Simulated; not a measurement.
## Simulated STM of Al(110)-(1x2)-In, longbridge site

What would an STM show on Al(110)-(1x2)-In, longbridge site at several biases?

Main program and level: unnamed code; plane-wave DFT, PBEsol, built-in PAW, in the first sound run; inputs show where later runs differ.

Report form: the programs' logs are mostly left out.

### Step 1. The starting structure

The cell holds 11 atoms: 10 Al and 1 In. Cell: a = 8.100 Å, b = 2.864 Å, c = 24.486 Å, α = 90.0°, β = 90.0°, γ = 90.0°. Vacuum lies along c.

### Step 2. Relaxation

The structure is relaxed first, because levels and dipoles at a surface follow the positions of the outer atoms.

The input, input.yaml:

```yaml
crystal:
  lattice:
    - [8.1, 0.0, 0.0]
    - [0.0, 2.8637824638, 0.0]
    - [0.0, 0.0, 24.486243693]
  atoms:
    - { symbol: Al, position: [0.0, 0.0, 0.3471336848] }
    - { symbol: Al, position: [0.5, 0.0, 0.3471336848] }
    - { symbol: Al, position: [0.25, 0.5, 0.4056110589] }
    - { symbol: Al, position: [0.75, 0.5, 0.4056110589] }
    - { symbol: Al, position: [0.0, 0.0, 0.4640884329] }
    - { symbol: Al, position: [0.5, 0.0, 0.4640884329] }
    - { symbol: Al, position: [0.25, 0.5, 0.522565807] }
    - { symbol: Al, position: [0.75, 0.5, 0.522565807] }
    - { symbol: Al, position: [0.0, 0.0, 0.5810431811] }
    - { symbol: Al, position: [0.5, 0.0, 0.5810431811] }
    - { symbol: In, position: [0.25, 0.0, 0.6528663152] }
kpoints:
  mp_grid: { grid: [4, 10, 1] }
hamiltonian:
  xc: pbesol
scf:
  occupations: { method: fermi_dirac, width: 0.1 }
  convergence: { dr2_threshold: 1.0e-08 }
efield:
  axis: 3
  dipole_correction: true
  ramp_position: 0.97
  ramp_width: 0.06
relax:
  f_tol: 0.015
  max_steps: 90
  constraints: [{ sites: [0, 1, 2, 3] }]
output:
  write_potential: true
  write_density: true
  volumetric_format: npy
```

Command:

```sh
$ dft run input.yaml --threads 2 --pin off --max-ram 3072MiB --backend cpu --events-out ev --progress --plain --runs-dir out
```

Elapsed: 2.2 min, on 2 threads of Arm Neoverse N1, shared host; peak memory 0.77 GiB.

Step by step:

| step | energy less that of the first step (eV) | largest force component (eV/Å) |
| --- | --- | --- |
| 1 | 0.0000 | 0.6368 |
| 2 | -0.1007 | 0.1954 |
| 3 | -0.1113 | 0.0358 |
| 4 | -0.1126 | 0.0128 |
| 5 | -0.1131 | 0.0117 |

The run keeps the 4 symmetry operations that it works with, so distortions that break them were not tested.

The atoms that moved most (Å):

```
atom      dx     dy      dz  length
Al10   0.142  0.000  -0.073   0.160
 Al9  -0.142  0.000  -0.073   0.160
 Al7   0.000  0.000   0.081   0.081
 Al8   0.000  0.000  -0.056   0.056
 Al5   0.039  0.000  -0.014   0.041
 Al6  -0.039  0.000  -0.014   0.041
In11   0.000  0.000  -0.014   0.014
```

This step gave:

```yaml
energy_at_zero_smearing: -10767.5425 eV
work_function_upper_face: 3.948 eV
work_function_lower_face: 4.104 eV
dipole_along_the_normal: 0.02002 e·Å
step_between_the_vacuum_levels: -0.1562 eV
```

The relaxation took 5 steps and lowered the energy by 0.11 eV; the largest force on the free atoms ends at 0.012 eV/Å.

The work function of the upper face is 3.95 eV.

### Step 3. Band densities for the images

This step: plane-wave DFT, PBEsol, built-in PAW; Tersoff-Hamann images.

In the Tersoff-Hamann model the current follows the density of the states between the Fermi level and the bias, at the tip's place. That density is a faint tail, so the mesh is dense, empty bands are added and converged tightly, and narrow windows give the spectrum.

The input, input.yaml:

```yaml
crystal:
  lattice:
    - [8.1, 0.0, 0.0]
    - [0.0, 2.8637824638, 0.0]
    - [0.0, 0.0, 24.486243693]
  atoms:
    - { symbol: Al, position: [0.0, 0.0, 0.3471336848] }
    - { symbol: Al, position: [0.5, 0.0, 0.3471336848] }
    - { symbol: Al, position: [0.25, 0.5, 0.4056110589] }
    - { symbol: Al, position: [0.75, 0.5, 0.4056110589] }
    - { symbol: Al, position: [0.0047878279, 0.0, 0.4634991172] }
    - { symbol: Al, position: [0.4952121721, 0.0, 0.4634991172] }
    - { symbol: Al, position: [0.25, 0.5, 0.5258702759] }
    - { symbol: Al, position: [0.75, 0.5, 0.5202784405] }
    - { symbol: Al, position: [-0.017582635, 0.0, 0.5780543367] }
    - { symbol: Al, position: [0.517582635, 0.0, 0.5780543367] }
    - { symbol: In, position: [0.25, 0.0, 0.6523101669] }
kpoints:
  mp_grid: { grid: [8, 20, 1] }
hamiltonian:
  xc: pbesol
scf:
  occupations: { method: fermi_dirac, width: 0.05 }
  convergence: { dr2_threshold: 1.0e-09 }
  n_extra_bands: 23
efield:
  axis: 3
  dipole_correction: true
  ramp_position: 0.97
  ramp_width: 0.06
output:
  band_densities:
    - { e_range: [-0.1, 0] }
    - { e_range: [-0.5, 0] }
    - { e_range: [-1.0, 0] }
    - { e_range: [0, 0.1] }
    - { e_range: [0, 0.5] }
    - { e_range: [0, 1.0] }
    - { e_range: [-2.0, -1.8] }
    - { e_range: [-1.8, -1.6] }
    - { e_range: [-1.6, -1.4] }
    - { e_range: [-1.4, -1.2] }
    - { e_range: [-1.2, -1.0] }
    - { e_range: [-1.0, -0.8] }
    - { e_range: [-0.8, -0.6] }
    - { e_range: [-0.6, -0.4] }
    - { e_range: [-0.4, -0.2] }
    - { e_range: [-0.2, 0.0] }
    - { e_range: [0.0, 0.2] }
    - { e_range: [0.2, 0.4] }
    - { e_range: [0.4, 0.6] }
    - { e_range: [0.6, 0.8] }
    - { e_range: [0.8, 1.0] }
    - { e_range: [1.0, 1.2] }
    - { e_range: [1.2, 1.4] }
    - { e_range: [1.4, 1.6] }
    - { e_range: [1.6, 1.8] }
    - { e_range: [1.8, 2.0] }
  band_residual_tolerance: 0.0001
  dos: { projected: true, e_range: [-5, 4] }
  write_potential: true
  write_density: true
  volumetric_format: npy
```

Elapsed: 3.2 min, on 2 threads; peak memory 1.8 GiB.

Numbers from this step:

```
energy at zero smearing        : -10767.5395 eV
work function, upper face      : 3.900 eV
work function, lower face      : 4.059 eV
dipole along the normal        : 0.02038 e·Å
decay constant at -0.1 V       : 1.066 Å⁻¹
decay constant at -0.5 V       : 1.099 Å⁻¹
decay constant at -1 V         : 1.128 Å⁻¹
decay constant at +0.1 V       : 1.008 Å⁻¹
decay constant at +0.5 V       : 1.008 Å⁻¹
decay constant at +1 V         : 1.018 Å⁻¹
step between the vacuum levels : -0.1589 eV
```

Tip height over the top atom over a1 and a2. Constant current at the density 7.542e-06 e/Å^3, sample bias +0.1 V.

Ten even steps from '0' (2.85 Å) to '9' (4.36 Å):
```
778899999999887765421000012456
778899999999887765421000012456
778899999999887765421000012456
678899999999887665421000012456
678899999999887665421000012456
678899999999887665421000012456
678899999999887665321000012356
678899999999887665321000012356
678899999999887665321000012356
678899999999887665321000012356
678899999999887665321000012356
678899999999887665321000012356
678899999999887665321000012356
678899999999887665421000012456
678899999999887665421000012456
678899999999887665421000012456
778899999999887765421000012456
778899999999887765421000012456
778899999999887765421000012456
778899999999887765421000012456
```
Columns: a1 from 0 to 0.967; rows upwards: a2 from 0 to 0.95.

Tip height over the top atom over a1 and a2. Constant current at the density 5.626e-05 e/Å^3, sample bias +1 V.

Values in Å, 12 rows by 16 columns, each cell a mean:
```
3.94 4.15 4.29 4.37 4.39 4.34 4.24 4.07 3.81 3.49 3.12 2.81 2.73 2.93 3.29 3.65
3.94 4.15 4.29 4.37 4.39 4.34 4.24 4.06 3.81 3.48 3.11 2.80 2.72 2.93 3.29 3.64
3.94 4.15 4.29 4.37 4.38 4.34 4.23 4.06 3.80 3.48 3.11 2.80 2.71 2.92 3.28 3.64
3.93 4.14 4.28 4.36 4.38 4.33 4.23 4.05 3.80 3.47 3.10 2.79 2.71 2.91 3.27 3.63
3.93 4.14 4.28 4.36 4.38 4.33 4.22 4.05 3.79 3.47 3.10 2.78 2.70 2.91 3.27 3.63
3.93 4.14 4.28 4.36 4.37 4.33 4.22 4.05 3.79 3.47 3.09 2.78 2.70 2.91 3.27 3.63
3.93 4.14 4.28 4.36 4.37 4.33 4.22 4.05 3.79 3.47 3.09 2.78 2.70 2.91 3.27 3.63
3.93 4.14 4.28 4.36 4.38 4.33 4.23 4.05 3.80 3.47 3.10 2.79 2.71 2.91 3.27 3.63
3.93 4.14 4.29 4.36 4.38 4.34 4.23 4.06 3.80 3.48 3.10 2.79 2.71 2.92 3.28 3.64
3.94 4.15 4.29 4.37 4.39 4.34 4.23 4.06 3.81 3.48 3.11 2.80 2.72 2.92 3.28 3.64
3.94 4.15 4.29 4.37 4.39 4.34 4.24 4.06 3.81 3.49 3.12 2.80 2.72 2.93 3.29 3.64
3.94 4.15 4.30 4.37 4.39 4.34 4.24 4.07 3.81 3.49 3.12 2.81 2.73 2.93 3.29 3.65
```
Columns: a1 from 0 to 0.967; rows upwards: a2 from 0 to 0.95.

Tip height over the top atom over a1 and a2. Constant current at the density 2.585e-06 e/Å^3, sample bias -0.1 V.

Values in Å, 12 rows by 16 columns, each cell a mean:
```
3.96 4.14 4.26 4.33 4.34 4.31 4.21 4.07 3.85 3.58 3.26 2.96 2.87 3.08 3.41 3.71
3.96 4.14 4.26 4.33 4.34 4.31 4.21 4.07 3.85 3.58 3.26 2.95 2.87 3.08 3.41 3.71
3.96 4.14 4.26 4.33 4.34 4.30 4.21 4.06 3.85 3.57 3.25 2.95 2.86 3.08 3.41 3.71
3.96 4.14 4.26 4.33 4.34 4.30 4.21 4.06 3.84 3.57 3.24 2.94 2.85 3.07 3.40 3.70
3.95 4.14 4.26 4.33 4.34 4.30 4.21 4.06 3.84 3.57 3.24 2.93 2.85 3.06 3.40 3.70
3.95 4.13 4.26 4.32 4.34 4.30 4.21 4.06 3.84 3.56 3.24 2.93 2.84 3.06 3.39 3.70
3.95 4.14 4.26 4.33 4.34 4.30 4.21 4.06 3.84 3.56 3.24 2.93 2.85 3.06 3.39 3.70
3.96 4.14 4.26 4.33 4.34 4.30 4.21 4.06 3.84 3.57 3.24 2.94 2.85 3.07 3.40 3.70
3.96 4.14 4.26 4.33 4.34 4.30 4.21 4.06 3.85 3.57 3.25 2.94 2.86 3.07 3.40 3.71
3.96 4.14 4.26 4.33 4.34 4.31 4.21 4.07 3.85 3.58 3.25 2.95 2.86 3.08 3.41 3.71
3.96 4.14 4.26 4.33 4.34 4.31 4.21 4.07 3.85 3.58 3.26 2.96 2.87 3.08 3.41 3.71
3.96 4.14 4.26 4.33 4.34 4.31 4.22 4.07 3.85 3.58 3.26 2.96 2.87 3.09 3.41 3.72
```
Columns: a1 from 0 to 0.967; rows upwards: a2 from 0 to 0.95.

Tip height over the top atom over a1 and a2. Constant current at the density 1.534e-05 e/Å^3, sample bias -1 V.

Values in Å, 12 rows by 16 columns, each cell a mean:
```
3.92 4.13 4.27 4.35 4.37 4.32 4.21 4.04 3.79 3.48 3.16 2.93 2.88 3.02 3.31 3.63
3.92 4.13 4.27 4.35 4.37 4.32 4.21 4.04 3.79 3.48 3.16 2.93 2.88 3.02 3.30 3.63
3.91 4.13 4.27 4.35 4.36 4.32 4.21 4.04 3.78 3.47 3.15 2.92 2.87 3.01 3.30 3.62
3.91 4.12 4.27 4.35 4.36 4.32 4.21 4.03 3.78 3.47 3.15 2.92 2.86 3.00 3.29 3.62
3.91 4.12 4.26 4.34 4.36 4.31 4.21 4.03 3.77 3.46 3.14 2.91 2.86 3.00 3.29 3.61
3.91 4.12 4.26 4.34 4.36 4.31 4.21 4.03 3.77 3.46 3.14 2.91 2.86 3.00 3.28 3.61
3.91 4.12 4.26 4.34 4.36 4.31 4.21 4.03 3.77 3.46 3.14 2.91 2.86 3.00 3.29 3.61
3.91 4.12 4.27 4.34 4.36 4.32 4.21 4.03 3.78 3.47 3.14 2.91 2.86 3.00 3.29 3.62
3.91 4.12 4.27 4.35 4.36 4.32 4.21 4.04 3.78 3.47 3.15 2.92 2.87 3.01 3.29 3.62
3.92 4.13 4.27 4.35 4.37 4.32 4.21 4.04 3.78 3.48 3.16 2.93 2.88 3.02 3.30 3.63
3.92 4.13 4.27 4.35 4.37 4.32 4.21 4.04 3.79 3.48 3.16 2.93 2.88 3.02 3.30 3.63
3.92 4.13 4.27 4.35 4.37 4.32 4.22 4.04 3.79 3.48 3.16 2.94 2.88 3.02 3.31 3.63
```
Columns: a1 from 0 to 0.967; rows upwards: a2 from 0 to 0.95.

Density over a1 and a2. Constant height 4 Å over the top atom, sample bias -0.5 V.

Values in units of 1e-5 e/Å³, 12 rows by 16 columns, each cell a mean:
```
1.1 1.7 2.3 2.8 3.0 2.6 2.0 1.4 0.8 0.5 0.3 0.2 0.2 0.2 0.4 0.6
1.1 1.7 2.3 2.8 2.9 2.6 2.0 1.4 0.8 0.5 0.3 0.2 0.2 0.2 0.4 0.6
1.1 1.7 2.3 2.8 2.9 2.6 2.0 1.4 0.8 0.5 0.3 0.2 0.2 0.2 0.4 0.6
1.1 1.7 2.3 2.8 2.9 2.6 2.0 1.4 0.8 0.5 0.3 0.2 0.2 0.2 0.4 0.6
1.1 1.7 2.3 2.8 2.9 2.6 2.0 1.4 0.8 0.5 0.3 0.2 0.2 0.2 0.4 0.6
1.1 1.7 2.3 2.8 2.9 2.6 2.0 1.4 0.8 0.5 0.3 0.2 0.2 0.2 0.4 0.6
1.1 1.7 2.3 2.8 2.9 2.6 2.0 1.4 0.8 0.5 0.3 0.2 0.2 0.2 0.4 0.6
1.1 1.7 2.3 2.8 2.9 2.6 2.0 1.4 0.8 0.5 0.3 0.2 0.2 0.2 0.4 0.6
1.1 1.7 2.3 2.8 2.9 2.6 2.0 1.4 0.8 0.5 0.3 0.2 0.2 0.2 0.4 0.6
1.1 1.7 2.3 2.8 2.9 2.6 2.0 1.4 0.8 0.5 0.3 0.2 0.2 0.2 0.4 0.6
1.1 1.7 2.3 2.8 3.0 2.6 2.0 1.4 0.8 0.5 0.3 0.2 0.2 0.2 0.4 0.6
1.1 1.7 2.4 2.8 3.0 2.7 2.1 1.4 0.8 0.5 0.3 0.2 0.2 0.2 0.4 0.6
```
Columns: a1 from 0 to 0.967; rows upwards: a2 from 0 to 0.95.

Local density of states 4 A over the top atom against energy, zero at the Fermi level; values in e/(Å³ eV):

```
energy (eV)  mean over the cell  over In (atom 11)  over Al (atom 9)
      -1.90              3.7e-6             1.0e-5            2.7e-6
      -1.70              6.1e-6             1.7e-5            4.2e-6
      -1.50              2.6e-6             6.9e-6            1.8e-6
      -1.30              4.9e-6             1.3e-5            3.4e-6
      -1.10              1.6e-6             3.1e-6            1.5e-6
      -0.90              5.1e-6             1.3e-5            3.7e-6
      -0.70              6.6e-6             1.8e-5            4.5e-6
      -0.50              1.7e-5             4.2e-5            1.1e-5
      -0.30              2.8e-5             7.1e-5            2.0e-5
      -0.10              2.0e-5             4.5e-5            1.7e-5
      -0.05              2.6e-5             5.7e-5            2.2e-5
       0.05              7.5e-5             1.6e-4            6.4e-5
       0.10              8.8e-5             2.0e-4            7.0e-5
       0.30              6.6e-5             1.6e-4            5.2e-5
       0.50              5.4e-5             1.3e-4            4.1e-5
       0.70              4.1e-5             1.0e-4            3.4e-5
       0.90              3.2e-5             7.4e-5            2.7e-5
       1.10              5.4e-5             1.4e-4            4.3e-5
       1.30              2.9e-5             7.6e-5            2.4e-5
       1.50              4.1e-5             8.4e-5            3.9e-5
       1.70              1.4e-5             2.1e-5            1.7e-5
       1.90              7.7e-5             1.4e-4            7.3e-5
```

States from 0 to 0.1 eV. Planar mean of the window's density against height over the top atom:

```csv
height over the top atom (Å),planar mean of the window's density (e/Å³)
1.50,7.6e-4
1.75,5.3e-4
2.00,3.5e-4
2.25,2.2e-4
2.50,1.4e-4
2.75,8.8e-5
3.00,5.5e-5
3.25,3.4e-5
3.50,2.1e-5
3.75,1.2e-5
4.00,7.5e-6
4.25,4.5e-6
4.50,2.7e-6
4.75,1.6e-6
5.00,9.7e-7
5.25,5.8e-7
5.50,3.4e-7
5.75,2.0e-7
6.00,1.2e-7
6.25,7.2e-8
6.50,4.2e-8
6.75,2.5e-8
7.00,1.4e-8
```

Projected DOS per atom over height of the atomic layer and energy from the Fermi level. Layers: Al2 Al2 Al2 Al2 Al2 In from below.

Ten even steps from '_' (0.26 states/eV) to '@' (0.87 states/eV), each cell a mean:
```
**==--==++++
++::----====
++::------**
**--::==--@@
====::==--++
--......::::
**::::::--==
==::..::::==
**..::::==**
**..::..==%%
==::::::==**
--......--..
::__..__::__
::......::::
==::::::::--
==..::..--==
----..::--::
....__......
__..__....__
____________
........__..
....______::
```
Columns: height of the atomic layer (Å) from 8.5 to 16.0 (not evenly spaced); rows upwards: energy from the Fermi level (eV) from -4.97 to 3.92.

Band density in the ca plane at fractional y = 0.000, with atoms of Al and In within 0.2 Å of it.

Ten steps, logarithmic in the rise over the least value, from '0' (0.00 × 1e-3 Å⁻³) to '9' (6.62 × 1e-3 Å⁻³), each cell a mean:
```
78876788776545777776689986543211000000000000
68888888777666777777789875432110000000000000
67888887777766777778888764321100000000000000
56788777777666777777776653211000000000000000
56677667777667788776655433210000000000000000
56676667787667788776555432210000000000000000
56777777777666788776666543211000000000000000
67888877777666777777887654321000000000000000
67898887777766777777888765432100000000000000
78887788777556777776689876543210000000000000
78875678766445677776689987653221000000000000
68876687766445777776799988764321100000000000
67887887777666677788899998765432100000000000
56788877777776666778899988876542100000000000
45677777778776666677888777777543210000000000
45566666788776666667787689677643210000000000
44566666788776666667777699767643210000000000
45667777788776666667788788777643210000000000
56778877777776666777889887876543110000000000
57888887777766667778899998876532100000000000
67877787766555777777899998765432100000000000
78865677765435677776689987654321000000000000
```
Columns run along c (16.0 Å, from fractional 0.29 to 0.94 of the cell), rows up along a (8.1 Å). Atoms in or near the plane, at fractional coordinates: Al at (0.35, 0.00), Al at (0.35, 0.50), Al at (0.46, 0.00), Al at (0.46, 0.50), Al at (0.58, 0.98), Al at (0.58, 0.52), In at (0.65, 0.25).

Band density in the ca plane at fractional y = 0.000, with atoms of Al and In within 0.2 Å of it.

Ten steps, logarithmic in the rise over the least value, from '0' (0.00 × 1e-2 Å⁻³) to '9' (3.02 × 1e-2 Å⁻³), each cell a mean:
```
79976688787657888876689986543210000000000000
78988888778778888887789876432110000000000000
67888887778878888888888765321100000000000000
56777778888777788888877654321000000000000000
56667778888777788877776654321000000000000000
55666778888777888877766543211000000000000000
56677778888777788877777654321000000000000000
67888877787777888888888764321100000000000000
78998887778878888888899875432100000000000000
78987788787667888876689876532110000000000000
89976678887556888876689987543211000000000000
79976788887657888877799987654321100000000000
78998888888778888888999988765432100000000000
67899888788888888888999888877543110000000000
56788877788888888888888777887653210000000000
56677777788877888877887689788754210000000000
45677777788877888877887799788754210000000000
56777777788888888878888778788653210000000000
67888887788888888888899877887643210000000000
78999888788888888888999988876542100000000000
79987788888767888887899987765432100000000000
89976688887556888876689987654321000000000000
```
Columns run along c (16.0 Å, from fractional 0.29 to 0.94 of the cell), rows up along a (8.1 Å). Atoms in or near the plane, at fractional coordinates: Al at (0.35, 0.00), Al at (0.35, 0.50), Al at (0.46, 0.00), Al at (0.46, 0.50), Al at (0.58, 0.98), Al at (0.58, 0.52), In at (0.65, 0.25).

Band density in the ca plane at fractional y = 0.000, with atoms of Al and In within 0.2 Å of it.

Ten steps, logarithmic in the rise over the least value, from '0' (0.000 Å⁻³) to '9' (0.051 Å⁻³), each cell a mean:
```
79976788888667898876689986542210000000000000
78988888888888888887799876432100000000000000
67888888888888888888898765321100000000000000
56778888888888888888887654321000000000000000
45667788888777888887776654211000000000000000
45667788888777888887766543211000000000000000
56677788888777888888777654321000000000000000
67888888888888888888888764321000000000000000
78998888888888888888899875421100000000000000
79987788888778888886689976432110000000000000
89976688888656898876689986543211000000000000
79976788888657888887799987654321000000000000
78998888888878888888999988765432100000000000
67899988888888888888999888876542100000000000
56788888888888888888888777887643210000000000
45677788888877788887777688788653210000000000
45677778888877788887776699788653210000000000
56778888888887788888887678787653210000000000
67888888888888888888888877887643100000000000
78999988888888888888999988776532100000000000
79987788888767888888899987765321100000000000
89976688888656898876689987643221000000000000
```
Columns run along c (16.0 Å, from fractional 0.29 to 0.94 of the cell), rows up along a (8.1 Å). Atoms in or near the plane, at fractional coordinates: Al at (0.35, 0.00), Al at (0.35, 0.50), Al at (0.46, 0.00), Al at (0.46, 0.50), Al at (0.58, 0.98), Al at (0.58, 0.52), In at (0.65, 0.25).

By hand: a state at energy E under a flat barrier decays with κ = 0.512 √(barrier in eV) Å⁻¹. For the window at +0.1 V the mean barrier is 3.90 − (+0.05) = 3.85 eV, so κ = 1.01 Å⁻¹ for states at the zone centre; the fit gives 1.01 Å⁻¹. The two agree.

Over the biases and setpoints the corrugation runs from 1.5 to 1.8 Å.

[end of part 1 of 2]

[Logs are printed without paths, hosts, clocks, repeated set-up lines and the standing remarks that a program may print on its own settings, such as how far it seeks lower states.]

[Hosts, paths, dates, database ids (printed as entryN), source tags and the programs' standing remarks are cut or masked in the printed files.]
